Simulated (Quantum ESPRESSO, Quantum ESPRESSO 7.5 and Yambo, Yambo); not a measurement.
# CdBr2 (1T monolayer): G0W0 with Yambo, start to end

How does a plane-wave GW calculation on CdBr2 (1T monolayer) run from the first input to the gap?

Calculated with Quantum ESPRESSO 7.5 and Yambo 5.3.0; PBE and many-body steps on it, plane waves.

## 1. Set-up

The cell holds 3 atoms: 1 Cd and 2 Br. Its edges and angles: a = 4.066 Å, b = 4.066 Å, c = 15.000 Å, α = 90.0°, β = 90.0°, γ = 120.0°. Vacuum lies along c.

Structure file:

```cif
data_structure
_symmetry_space_group_name_H-M 'P 1'
_symmetry_Int_Tables_number 1
_cell_length_a 4.0656
_cell_length_b 4.0656
_cell_length_c 15.0000
_cell_angle_alpha 90.000
_cell_angle_beta 90.000
_cell_angle_gamma 120.000
_cell_volume 214.72
loop_
_atom_site_label
_atom_site_type_symbol
_atom_site_fract_x
_atom_site_fract_y
_atom_site_fract_z
_atom_site_occupancy
Cd1 Cd 0.00000 0.00000 0.50000 1
Br2 Br 0.33333 0.66667 0.60433 1
Br3 Br 0.66667 0.33333 0.39567 1
```

The structure was relaxed with PBE. The runs that relaxed it are not among those shown.

## 2. Ground state

This step: Quantum ESPRESSO 7.5; DFT, PBE, plane waves, norm-conserving pseudopotentials.

The ground-state density comes first.

File pw.in:

```
&control
  calculation = 'scf'
  prefix = 'x'
  outdir = 'o'
  pseudo_dir = 'pseudo'
/
&system
  ibrav = 0
  nat = 3
  ntyp = 2
  ecutwfc = 94.0
  nbnd = 32
  force_symmorphic = .true.
/
&electrons
  conv_thr = 1e-10
  electron_maxstep = 80
  mixing_beta = 0.5
/
ATOMIC_SPECIES
  Cd 112.41 Cd.upf
  Br 79.904 Br.upf
CELL_PARAMETERS angstrom
  4.0655817276 0.0000000001 0.0000000000
  -2.0327908639 3.5208970573 0.0000000000
  0.0000000000 0.0000000000 15.0000000000
ATOMIC_POSITIONS crystal
  Cd 0.0000000000 0.0000000000 0.5000000000
  Br 0.3333333333 0.6666666667 0.6043317841
  Br 0.6666666667 0.3333333333 0.3956682159
K_POINTS automatic
  9 9 1 0 0 0
```

Started as:

```sh
$ OMP_NUM_THREADS=1 mpirun -n 8 pw.x -nk 8 -in pw.in > pw.out
```

Log:

```text
Program PWSCF v.7.5 starts

     This program is part of the open-source Quantum ESPRESSO suite
     for quantum simulation of materials; please cite
         "P. Giannozzi et al., J. Phys.:Condens. Matter 21 395502 (2009);
         "P. Giannozzi et al., J. Phys.:Condens. Matter 29 465901 (2017);
         "P. Giannozzi et al., J. Chem. Phys. 152 154105 (2020);
     in publications or presentations arising from this work. More details at
     Message from routine setup:
     using ibrav=0 with symmetry is DISCOURAGED, use correct ibrav instead

     G-vector sticks info

     bravais-lattice index     =            0
     lattice parameter (alat)  =       7.6828  a.u.
     unit-cell volume          =    1448.9850 (a.u.)^3
     number of atoms/cell      =            3
     number of atomic types    =            2
     number of electrons       =        54.00
     number of Kohn-Sham states=           32
     kinetic-energy cutoff     =      94.0000  Ry
     charge density cutoff     =     376.0000  Ry
     scf convergence threshold =      1.0E-10
     mixing beta               =       0.5000
     number of iterations used =            8  plain     mixing
     Exchange-correlation= PBE
                           (   1   4   3   4   0   0   0)

     celldm(1)=   7.682836  celldm(2)=   0.000000  celldm(3)=   0.000000
     celldm(4)=   0.000000  celldm(5)=   0.000000  celldm(6)=   0.000000

     crystal axes: (cart. coord. in units of alat)
               a(1) = (   1.000000   0.000000   0.000000 )
               a(2) = (  -0.500000   0.866025   0.000000 )
               a(3) = (   0.000000   0.000000   3.689509 )

     reciprocal axes: (cart. coord. in units 2 pi/alat)
               b(1) = (  1.000000  0.577350 -0.000000 )
               b(2) = ( -0.000000  1.154701  0.000000 )
               b(3) = (  0.000000 -0.000000  0.271039 )
     Pseudo is Norm-conserving + core correction, Zval = 20.0
     Generated using ONCVPSP code by D. R. Hamann
     Using radial grid of 1368 points,  6 beta functions with:
     Pseudo is Norm-conserving + core correction, Zval = 17.0
     Generated using ONCVPSP code by D. R. Hamann
     Using radial grid of 1098 points,  6 beta functions with:
     Cd               20.00   112.41000     Cd( 1.00)
     Br               17.00    79.90400     Br( 1.00)

     12 Sym. Ops., with inversion, found

   Cartesian axes

     site n.     atom                  positions (alat units)
         1        Cd     tau(   1) = (   0.0000000   0.0000000   1.8447545  )
         2        Br     tau(   2) = (  -0.0000000   0.5773503   2.2296875  )
         3        Br     tau(   3) = (   0.5000000   0.2886751   1.4598214  )

     number of k points=    12
                       cart. coord. in units 2pi/alat
        k(    1) = (   0.0000000   0.0000000   0.0000000), wk =   0.0246914
        k(    2) = (  -0.0000000   0.1283001   0.0000000), wk =   0.1481481
        k(    3) = (  -0.0000000   0.2566001   0.0000000), wk =   0.1481481
        k(    4) = (  -0.0000000   0.3849002   0.0000000), wk =   0.1481481
        k(    5) = (  -0.0000000   0.5132002   0.0000000), wk =   0.1481481
        k(    6) = (   0.1111111   0.1924501   0.0000000), wk =   0.1481481
        k(    7) = (   0.1111111   0.3207501   0.0000000), wk =   0.2962963
        k(    8) = (   0.1111111   0.4490502   0.0000000), wk =   0.2962963
        k(    9) = (   0.1111111   0.5773503   0.0000000), wk =   0.1481481
        k(   10) = (   0.2222222   0.3849002   0.0000000), wk =   0.1481481
        k(   11) = (   0.2222222   0.5132002   0.0000000), wk =   0.2962963
        k(   12) = (   0.3333333   0.5773503   0.0000000), wk =   0.0493827

     Dense  grid:   178489 G-vectors     FFT dimensions: (  48,  48, 180)

     Initial potential from superposition of free atoms

     starting charge      53.9997, renormalised to      54.0000
     Starting wfcs are   28 randomized atomic wfcs +    4 random wfcs

     per-process dynamical memory:   125.4 Mb

     Self-consistent Calculation

     iteration #  1     ecut=    94.00 Ry     beta= 0.50

     Threshold (ethr) on eigenvalues was too large:
     Diagonalizing with lowered threshold

     total energy              =    -892.33033172 Ry
     estimated scf accuracy    <       0.11653130 Ry

     iteration #  2     ecut=    94.00 Ry     beta= 0.50

     total energy              =    -892.36018672 Ry
     estimated scf accuracy    <       0.02598786 Ry

     iteration #  3     ecut=    94.00 Ry     beta= 0.50

     total energy              =    -892.36493815 Ry
     estimated scf accuracy    <       0.00161909 Ry

     iteration #  4     ecut=    94.00 Ry     beta= 0.50

     total energy              =    -892.36512834 Ry
     estimated scf accuracy    <       0.00011138 Ry

     iteration #  5     ecut=    94.00 Ry     beta= 0.50

     total energy              =    -892.36514470 Ry
     estimated scf accuracy    <       0.00000896 Ry

     iteration #  6     ecut=    94.00 Ry     beta= 0.50

     total energy              =    -892.36514561 Ry
     estimated scf accuracy    <       0.00000050 Ry

     iteration #  7     ecut=    94.00 Ry     beta= 0.50

     total energy              =    -892.36514572 Ry
     estimated scf accuracy    <       0.00000001 Ry

     iteration #  8     ecut=    94.00 Ry     beta= 0.50

     total energy              =    -892.36514572 Ry
     estimated scf accuracy    <          1.2E-09 Ry

     iteration #  9     ecut=    94.00 Ry     beta= 0.50

     End of self-consistent calculation

          k = 0.0000 0.0000 0.0000 ( 22317 PWs)   bands (ev):

  -102.7345 -63.8051 -63.8027 -63.8027 -61.1383 -61.1383 -61.1382 -61.1382
   -61.1104 -61.1104 -61.1103 -61.1103 -61.1007 -61.1006 -15.5059 -15.1005
    -8.8649  -8.8649  -8.7258  -8.6004  -8.6004  -4.8630  -2.6380  -2.4256
    -2.4256  -2.0572  -2.0572   1.1737   3.3234   4.8911   5.1805   6.0491

          k =-0.0000 0.1283 0.0000 ( 22277 PWs)   bands (ev):

  -102.7344 -63.8051 -63.8028 -63.8027 -61.1383 -61.1383 -61.1382 -61.1382
   -61.1104 -61.1104 -61.1103 -61.1103 -61.1007 -61.1006 -15.4645 -15.0932
    -8.8503  -8.8403  -8.7078  -8.6071  -8.6001  -4.8775  -2.7874  -2.5836
    -2.5456  -2.3254  -2.0582   1.5091   3.7508   4.8754   5.2825   5.7029

          k =-0.0000 0.2566 0.0000 ( 22301 PWs)   bands (ev):

  -102.7344 -63.8051 -63.8029 -63.8028 -61.1383 -61.1383 -61.1382 -61.1382
   -61.1104 -61.1104 -61.1103 -61.1103 -61.1007 -61.1006 -15.3553 -15.0755
    -8.8212  -8.7797  -8.6587  -8.6212  -8.5898  -4.9569  -3.4641  -2.8522
    -2.8162  -2.4643  -2.0810   1.9960   4.1638   5.1237   5.5672   5.8999

          k =-0.0000 0.3849 0.0000 ( 22290 PWs)   bands (ev):

     [... further k-points ...]

     highest occupied, lowest unoccupied level (ev):    -2.0572    1.1737

!    total energy              =    -892.36514572 Ry
     estimated scf accuracy    <          5.4E-11 Ry

     The total energy is the sum of the following terms:
     one-electron contribution =   -2180.38010528 Ry
     hartree contribution      =    1073.54918093 Ry
     xc contribution           =    -137.49603339 Ry
     ewald contribution        =     351.96181202 Ry

     convergence has been achieved in   9 iterations

     XML data file, charge density, pseudopotentials, collected wavefunctions

=------------------------------------------------------------------------------=
   JOB DONE.
=------------------------------------------------------------------------------=
```

Run time: 23 s. Hardware: 8 MPI ranks of Arm Neoverse V2, shared host; peak memory 1.5 GiB; 3 min of CPU time.

This step gave:

```
total energy               : -12141.2463 eV
gap                        : 3.231 eV
k of the valence top       : 0, 0, 0
k of the conduction bottom : 0, 0, 0
least direct gap           : 3.231 eV
```

The gap is direct, at Γ.

## 3. Bands along the symmetry lines

Levels along a band path, at the cheap level, show where the edges lie and whether the meshes to come will hold them.

File pw.in:

```
&control
  calculation = 'bands'
  prefix = 'x'
  outdir = 'o'
  pseudo_dir = 'pseudo'
/
&system
  ibrav = 0
  nat = 3
  ntyp = 2
  ecutwfc = 94.0
  nbnd = 33
  force_symmorphic = .true.
/
&electrons
  conv_thr = 1e-9
  electron_maxstep = 80
  diago_full_acc = .true.
  diago_thr_init = 5e-6
/
ATOMIC_SPECIES
  Cd 112.41 Cd.upf
  Br 79.904 Br.upf
CELL_PARAMETERS angstrom
  4.0655817276 0.0000000001 0.0000000000
  -2.0327908639 3.5208970573 0.0000000000
  0.0000000000 0.0000000000 15.0000000000
ATOMIC_POSITIONS crystal
  Cd 0.0000000000 0.0000000000 0.5000000000
  Br 0.3333333333 0.6666666667 0.6043317841
  Br 0.6666666667 0.3333333333 0.3956682159
K_POINTS crystal
  25
  0.00000000 0.00000000 0.00000000 1
  0.06250000 0.00000000 0.00000000 1
  0.12500000 0.00000000 0.00000000 1
  0.18750000 0.00000000 0.00000000 1
  0.25000000 0.00000000 0.00000000 1
  0.31250000 0.00000000 0.00000000 1
  0.37500000 0.00000000 0.00000000 1
  0.43750000 0.00000000 0.00000000 1
  0.50000000 0.00000000 0.00000000 1
  0.47916667 0.04166667 0.00000000 1
  0.45833333 0.08333333 0.00000000 1
  0.43750000 0.12500000 0.00000000 1
  0.41666666 0.16666666 0.00000000 1
  0.39583333 0.20833333 0.00000000 1
  0.37500000 0.25000000 0.00000000 1
  0.35416666 0.29166666 0.00000000 1
  0.33333333 0.33333333 0.00000000 1
  0.29166666 0.29166666 0.00000000 1
  0.25000000 0.25000000 0.00000000 1
  0.20833333 0.20833333 0.00000000 1
  0.16666666 0.16666666 0.00000000 1
  0.12500000 0.12500000 0.00000000 1
  0.08333333 0.08333333 0.00000000 1
  0.04166667 0.04166667 0.00000000 1
  0.00000000 0.00000000 0.00000000 1
```

Log:

```text
[banner, memory and clock lines left out]
Program PWSCF v.7.5 starts

     Atomic positions and unit cell read from directory:
     o/x.save/

     Message from routine setup:
     using ibrav=0 with symmetry is DISCOURAGED, use correct ibrav instead

     G-vector sticks info

     bravais-lattice index     =            0
     lattice parameter (alat)  =       7.6828  a.u.
     unit-cell volume          =    1448.9850 (a.u.)^3
     number of atoms/cell      =            3
     number of atomic types    =            2
     number of electrons       =        54.00
     number of Kohn-Sham states=           33
     kinetic-energy cutoff     =      94.0000  Ry
     charge density cutoff     =     376.0000  Ry
     Exchange-correlation= PBE
                           (   1   4   3   4   0   0   0)

     celldm(1)=   7.682836  celldm(2)=   0.000000  celldm(3)=   0.000000
     celldm(4)=   0.000000  celldm(5)=   0.000000  celldm(6)=   0.000000

     crystal axes: (cart. coord. in units of alat)
               a(1) = (   1.000000   0.000000   0.000000 )
               a(2) = (  -0.500000   0.866025   0.000000 )
               a(3) = (   0.000000   0.000000   3.689509 )

     reciprocal axes: (cart. coord. in units 2 pi/alat)
               b(1) = (  1.000000  0.577350 -0.000000 )
               b(2) = ( -0.000000  1.154701  0.000000 )
               b(3) = (  0.000000 -0.000000  0.271039 )
     Pseudo is Norm-conserving + core correction, Zval = 20.0
     Generated using ONCVPSP code by D. R. Hamann
     Using radial grid of 1368 points,  6 beta functions with:
     Pseudo is Norm-conserving + core correction, Zval = 17.0
     Generated using ONCVPSP code by D. R. Hamann
     Using radial grid of 1098 points,  6 beta functions with:
     Cd               20.00   112.41000     Cd( 1.00)
     Br               17.00    79.90400     Br( 1.00)

     12 Sym. Ops., with inversion, found

   Cartesian axes

     site n.     atom                  positions (alat units)
         1        Cd     tau(   1) = (   0.0000000   0.0000000   1.8447545  )
         2        Br     tau(   2) = (  -0.0000000   0.5773503   2.2296875  )
         3        Br     tau(   3) = (   0.5000000   0.2886751   1.4598214  )

     number of k points=    25
                       cart. coord. in units 2pi/alat
        k(    1) = (   0.0000000   0.0000000   0.0000000), wk =   0.0800000
        k(    2) = (   0.0625000   0.0360844   0.0000000), wk =   0.0800000
        k(    3) = (   0.1250000   0.0721688   0.0000000), wk =   0.0800000
[...]
[... 13 further rows ...]
        k(   24) = (   0.0416667   0.0721688   0.0000000), wk =   0.0800000
        k(   25) = (   0.0000000   0.0000000   0.0000000), wk =   0.0800000

     Dense  grid:   178489 G-vectors     FFT dimensions: (  48,  48, 180)

     The potential is recalculated from file :
     o/x.save/charge-density

     Starting wfcs are   28 randomized atomic wfcs +    5 random wfcs

     Band Structure Calculation

     End of band structure calculation

          k = 0.0000 0.0000 0.0000 ( 22317 PWs)   bands (ev):

  -102.7345 -63.8052 -63.8028 -63.8028 -61.1382 -61.1382 -61.1382 -61.1382
   -61.1103 -61.1103 -61.1103 -61.1103 -61.1006 -61.1006 -15.5059 -15.1005
    -8.8650  -8.8650  -8.7258  -8.6004  -8.6004  -4.8630  -2.6380  -2.4256
[...]
6.0490

          k = 0.0625 0.0361 0.0000 ( 22305 PWs)   bands (ev):

[...]
6.1076

          k = 0.1250 0.0722 0.0000 ( 22259 PWs)   bands (ev):

[...]
6.2623

[...]
k = 0.0417 0.0722 0.0000 ( 22295 PWs)   bands (ev):

[...]
6.1274

          k = 0.0000 0.0000 0.0000 ( 22317 PWs)   bands (ev):

[...]
-8.8650  -8.8650  -8.7258  -8.6004  -8.6004  -4.8630  -2.6380  -2.4256
    -2.4256  -2.0572  -2.0572   1.1738   3.3235   4.8911   5.1805   6.0490
     6.0490

     XML data file, pseudopotentials, collected wavefunctions
```

The job ended after 14 s (8 MPI ranks; peak memory 1.3 GiB).

This step gave:

* gap: 3.230 eV
* k of the valence top: 0.0625, 0, 0
* k of the conduction bottom: 0, 0, 0
* least direct gap: 3.231 eV

The gap is 3.230 eV, −0.001 eV from the run before at this level.

Electronic bands along the path, in eV, zero at the top of the highest filled band:

| point | band 24 | band 25 | band 26 | band 27 | band 28 | band 29 | band 30 | band 31 |
| --- | --- | --- | --- | --- | --- | --- | --- | --- |
| Γ | -0.37 | -0.37 | 0.00 | 0.00 | 3.23 | 5.38 | 6.95 | 7.24 |
| halfway | -0.91 | -0.83 | -0.38 | -0.03 | 4.10 | 6.21 | 7.39 | 7.71 |
| M | -1.23 | -1.19 | -0.22 | -0.09 | 3.77 | 6.20 | 8.21 | 8.25 |
| halfway | -1.61 | -1.28 | -0.34 | -0.21 | 4.12 | 6.86 | 7.97 | 8.51 |
| K | -1.98 | -1.64 | -0.33 | -0.33 | 4.36 | 7.56 | 7.56 | 8.96 |
| halfway | -1.40 | -0.70 | -0.36 | -0.21 | 4.25 | 6.84 | 7.05 | 7.89 |
| Γ | -0.37 | -0.37 | 0.00 | 0.00 | 3.23 | 5.38 | 6.95 | 7.24 |

## 4. Empty states on the mesh, 6×6×1 mesh, 143 bands

The sums over transitions need many empty states on a uniform mesh; this step solves for them.

File pw.in:

```
&control
  calculation = 'nscf'
  prefix = 'x'
  outdir = 'o'
  pseudo_dir = 'pseudo'
/
&system
  ibrav = 0
  nat = 3
  ntyp = 2
  ecutwfc = 94.0
  nbnd = 143
  force_symmorphic = .true.
/
&electrons
  conv_thr = 1e-9
  electron_maxstep = 80
  diago_full_acc = .true.
  diago_thr_init = 5e-6
/
ATOMIC_SPECIES
  Cd 112.41 Cd.upf
  Br 79.904 Br.upf
CELL_PARAMETERS angstrom
  4.0655817276 0.0000000001 0.0000000000
  -2.0327908639 3.5208970573 0.0000000000
  0.0000000000 0.0000000000 15.0000000000
ATOMIC_POSITIONS crystal
  Cd 0.0000000000 0.0000000000 0.5000000000
  Br 0.3333333333 0.6666666667 0.6043317841
  Br 0.6666666667 0.3333333333 0.3956682159
K_POINTS automatic
  6 6 1 0 0 0
```

Started as:

```sh
$ OMP_NUM_THREADS=1 mpirun -n 8 pw.x -nk 4 -in pw.in > pw.out
```

Log:

```text
[banner, memory and clock lines left out]
Program PWSCF v.7.5 starts

     Atomic positions and unit cell read from directory:
     o/x.save/

     Message from routine setup:
     using ibrav=0 with symmetry is DISCOURAGED, use correct ibrav instead

     bravais-lattice index     =            0
     lattice parameter (alat)  =       7.6828  a.u.
     unit-cell volume          =    1448.9850 (a.u.)^3
     number of atoms/cell      =            3
     number of atomic types    =            2
     number of electrons       =        54.00
     number of Kohn-Sham states=          143
     kinetic-energy cutoff     =      94.0000  Ry
     charge density cutoff     =     376.0000  Ry
     Exchange-correlation= PBE
                           (   1   4   3   4   0   0   0)

     celldm(1)=   7.682836  celldm(2)=   0.000000  celldm(3)=   0.000000
     celldm(4)=   0.000000  celldm(5)=   0.000000  celldm(6)=   0.000000

     crystal axes: (cart. coord. in units of alat)
               a(1) = (   1.000000   0.000000   0.000000 )
               a(2) = (  -0.500000   0.866025   0.000000 )
               a(3) = (   0.000000   0.000000   3.689509 )

     reciprocal axes: (cart. coord. in units 2 pi/alat)
               b(1) = (  1.000000  0.577350 -0.000000 )
               b(2) = ( -0.000000  1.154701  0.000000 )
               b(3) = (  0.000000 -0.000000  0.271039 )
     Pseudo is Norm-conserving + core correction, Zval = 20.0
     Generated using ONCVPSP code by D. R. Hamann
     Using radial grid of 1368 points,  6 beta functions with:
     Pseudo is Norm-conserving + core correction, Zval = 17.0
     Generated using ONCVPSP code by D. R. Hamann
     Using radial grid of 1098 points,  6 beta functions with:
     Cd               20.00   112.41000     Cd( 1.00)
     Br               17.00    79.90400     Br( 1.00)

     12 Sym. Ops., with inversion, found

   Cartesian axes

     site n.     atom                  positions (alat units)
         1        Cd     tau(   1) = (   0.0000000   0.0000000   1.8447545  )
         2        Br     tau(   2) = (  -0.0000000   0.5773503   2.2296875  )
         3        Br     tau(   3) = (   0.5000000   0.2886751   1.4598214  )

     number of k points=     7
                       cart. coord. in units 2pi/alat
        k(    1) = (   0.0000000   0.0000000   0.0000000), wk =   0.0555556
        k(    2) = (  -0.0000000   0.1924501   0.0000000), wk =   0.3333333
        k(    3) = (  -0.0000000   0.3849002   0.0000000), wk =   0.3333333
        k(    4) = (   0.0000000  -0.5773503   0.0000000), wk =   0.1666667
        k(    5) = (   0.1666667   0.2886751   0.0000000), wk =   0.3333333
        k(    6) = (   0.1666667   0.4811252   0.0000000), wk =   0.6666667
        k(    7) = (   0.3333333   0.5773503   0.0000000), wk =   0.1111111

     Dense  grid:   178489 G-vectors     FFT dimensions: (  48,  48, 180)

     The potential is recalculated from file :
     o/x.save/charge-density

     Starting wfcs are   28 randomized atomic wfcs +  115 random wfcs

     Band Structure Calculation

     End of band structure calculation

          k = 0.0000 0.0000 0.0000 ( 22317 PWs)   bands (ev):

  -102.7345 -63.8052 -63.8028 -63.8028 -61.1382 -61.1382 -61.1382 -61.1382
   -61.1103 -61.1103 -61.1103 -61.1103 -61.1006 -61.1006 -15.5059 -15.1005
    -8.8650  -8.8650  -8.7258  -8.6004  -8.6004  -4.8630  -2.6380  -2.4256
[...]
[... 6 further rows ...]
[...]
39.7067  39.7067  39.9552  40.4413  40.5322  40.8536  40.8537

          k =-0.0000 0.1925 0.0000 ( 22287 PWs)   bands (ev):

[...]
[... 6 further rows ...]
[...]
37.9828  38.5581  38.9154  39.2090  39.2131  39.5409  39.9468

          k =-0.0000 0.3849 0.0000 ( 22290 PWs)   bands (ev):

[...]
22.2656  22.3219  22.3599  22.6886  23.5757  23.7218  24.0143  24.0971
     [... 6 further rows ...]
    36.0126  36.0805  36.2640  36.4643  36.5912  37.0867  37.5199  37.6193
    37.8729  37.9789  38.0495  38.4367  38.7657  38.9252  38.9688

          k = 0.0000-0.5774 0.0000 ( 22316 PWs)   bands (ev):

     [... further k-points ...]

     highest occupied, lowest unoccupied level (ev):    -2.0572    1.1738

     XML data file, pseudopotentials, collected wavefunctions
```

Run time: 36 s. Hardware: 8 MPI ranks; peak memory 1.6 GiB.

This step gave:

```yaml
gap: 3.231 eV
k_of_the_valence_top: 0, 0, 0
k_of_the_conduction_bottom: 0, 0, 0
least_direct_gap: 3.231 eV
k_points_computed: 7
lowest_point_of_the_top_converged_band_above_the_valence_top: 40.39 eV
```

On this mesh the gap is 3.231 eV.

[end of part 1 of 2]

[Paths, hosts, dates, memory and timing lines, banners, echoed tables and standing remarks are left out of the program output.]

[Logs are printed without paths, hosts, clocks, repeated set-up lines and the standing remarks that a program may print on its own settings, such as how far it seeks lower states.]

[Runs of the session that timed out or met a known fault of the program may be left out.]

[Hosts, paths, dates, database ids (printed as entryN), source tags and the programs' standing remarks are cut or masked in the printed files.]
